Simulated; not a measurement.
```xyz
4
Lattice="-2.103 2.103 4.179 2.103 -2.103 4.179 2.103 2.103 -4.179" Properties=species:S:1:pos:R:3 pbc="T T T" subject="BeCd3, from a guessed structure to a relaxed one" method="DFT, r2SCAN, plane-wave PAW, files of the set soft_1, scalar-relativistic, no spin, cell and ions relaxed at zero pressure; PAW set soft_1 (and 1 further level or step)" program="unnamed code" settings_of_one_run="cutoff 500 eV, 9×9×9 k-mesh, Fermi-Dirac occupations, smearing width 0.05 eV, PAW set soft 1" cost="2 runs, 17 s in all on 4 threads of AMD EPYC 9B45 (Zen 5), shared host (the runs of this entry)" notes="Bands cross the Fermi level, so it is a metal or semimetal at this level." space_group_relaxed="I4/mmm" conventional_cell="a = 4.207, b = 4.207, c = 8.359 Å; α = 90.0°, β = 90.0°, γ = 90.0°" volume_per_atom="18.49 Å³ (guess 20.42)"
Cd    0.000    0.000    4.179
Cd    2.103    0.000    2.090
Cd    0.000    2.103    2.090
Be    0.000    0.000    0.000
```

```xyz
8
Lattice="4.981 0.117 -0.075 2.545 4.771 -0.212 0.002 2.848 4.509" Properties=species:S:1:pos:R:3 pbc="T T T" subject="SiAgF6, from a guessed structure to a relaxed one" method="DFT, PBE, plane-wave PAW, files of the set soft_1, scalar-relativistic, no spin, cell and ions relaxed at zero pressure; PAW set soft_1 (and 1 further level or step)" program="unnamed code" settings_of_one_run="cutoff 420 eV, 6×7×6 k-mesh, Fermi-Dirac occupations, smearing width 0.05 eV, PAW set soft 1" cost="2 runs, 63 s in all on 4 threads of AMD EPYC 9B45 (Zen 5), shared host (the runs of this entry)" notes="This run has no spin polarisation although its electron count is odd. Bands cross the Fermi level, so it is a metal or semimetal at this level. The electron count is odd, which forces that without spin polarisation or a larger cell. The runs have no spin, and magnetism wasn’t tested." space_group_relaxed="P-1" conventional_cell="a = 4.983, b = 5.254, c = 5.333 Å; α = 116.8°, β = 90.0°, γ = 116.2°" volume_per_atom="13.53 Å³ (guess 13.65)"
Ag    0.000    0.000    0.000
Si    2.491    1.483    2.217
F     6.384    6.282    3.112
F     1.144    1.454    1.110
F     4.337    5.054    2.919
F     3.191    2.682    1.303
F     1.677    2.713    3.146
F     5.851    5.022    1.077
```

[Logs are printed without paths, hosts, clocks, repeated set-up lines and the standing remarks that a program may print on its own settings, such as how far it seeks lower states.]

[Hosts, paths, dates, database ids (printed as entryN), source tags and the programs' standing remarks are cut or masked in the printed files.]
